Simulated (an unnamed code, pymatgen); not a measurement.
## From a powder pattern to the unit cell

A single-phase powder gives the lines below with neutrons of λ = 1.594 Å. Its formula is RbHg. Its calculated density is 5.18 g/cm³.

Calculated pattern (pymatgen): kinematic powder neutron diffraction, constant wavelength, bound coherent scattering lengths of natural elements, Lorentz factor 1/(sin² θ cos θ), nuclear scattering alone, no thermal factor. In this Laue class inequivalent planes fall at the same angle; a line is named by one strong member, which may differ between radiations. Listed are lines of intensity 0.1 or more between 5° and 85°, the first 28.

```
2θ (°)   d (Å)      I
19.894  4.6139    4.5
23.133  3.9750    9.9
25.881  3.5591  100.0
34.902  2.6577   57.0
38.859  2.3959   46.8
40.422  2.3069   14.5
40.496  2.3029    3.5
44.027  2.1263    6.0
45.710  2.0520    2.8
47.282  1.9875   33.2
53.036  1.7851    2.2
53.214  1.7795   27.2
57.318  1.6618   48.4
57.375  1.6603    1.9
59.878  1.5970   22.6
61.512  1.5585    3.5
62.426  1.5380    0.6
62.801  1.5297   42.2
67.666  1.4315    1.5
67.821  1.4286   37.8
70.363  1.3833   18.0
71.468  1.3647    2.8
73.708  1.3288   17.0
73.955  1.3250    2.7
74.744  1.3130   16.7
76.020  1.2943    2.6
80.869  1.2288    2.5
82.884  1.2042    1.2
```

**Task.** Index the lines, give the cell and say what the absences tell of the space group.

A cell with hexagonal axes accounts for every line: 1/d² = 4(h² + hk + k²)/(3a²) + l²/c². Least squares over the listed lines gives 4/(3a²) = 0.058068 and 1/c² = 0.005220 Å⁻².

```
2θ (°)  1/d² obs     hkl  1/d² calc
19.894   0.04697     003    0.04698
23.133   0.06329     101    0.06329
25.881   0.07895     012    0.07895
34.902   0.14158     104    0.14158
38.859   0.17420     110    0.17420
40.422   0.18790     006    0.18790
40.496   0.18856     015    0.18856
44.027   0.22118     113    0.22118
45.710   0.23749     021    0.23749
47.282   0.25315     202    0.25315
53.036   0.31382     107    0.31382
53.214   0.31578     024    0.31578
57.318   0.36210     116    0.36211
57.375   0.36276     205    0.36276
59.878   0.39212     018    0.39212
61.512   0.41170     211    0.41170
62.426   0.42278     009    0.42278
62.801   0.42735     122    0.42735
67.666   0.48802     027    0.48803
67.821   0.49000     214    0.48999
70.363   0.52262     300    0.52261
71.468   0.53696     125    0.53696
73.708   0.56632     208    0.56632
73.955   0.56958     303    0.56959
74.744   0.58002  1 0 10    0.58002
76.020   0.59698     119    0.59698
80.869   0.66223     217    0.66223
82.884   0.68963  0 1 11    0.68963
```

Cell: a = 4.7918 Å, c = 13.8416 Å; volume 275.2 Å³.

All indices obey -h+k+l=3n, so the lattice is rhombohedrally centred (R). The space group sets no further condition on zones or rows. Absences alone leave R3, R-3, R32, R3m and R-3m; intensities must choose among them.

Z = ρV/(1.6605 M) = 5.18 × 275.2/(1.6605 × 286.06) = 3.00, so Z = 3.

Structure used (RbHg, R-3m (no. 166)):

```
site  atom    x    y    z
  3a    Hg    0    0    0
  3b    Rb  2/3  1/3  5/6
```

A made-up structure: cell and coordinates come from a PBEsol relaxation of a made-up starting structure.

Wall times of the underlying runs (RbHg), all on 4 threads of Intel Xeon 6975P-C (Granite Rapids), shared host:

| program | run | level | atoms | k-mesh | cutoff | wall time |
| --- | --- | --- | --- | --- | --- | --- |
| pymatgen | neutron powder pattern | – | – | – | – | 0.97 s |
| unnamed code | cell relaxation | PBEsol | 2 | 7×7×7 | 420 eV | 13 s |

[Logs are printed without paths, hosts, clocks, repeated set-up lines and the standing remarks that a program may print on its own settings, such as how far it seeks lower states.]

[A formula made up here can match a known compound.]
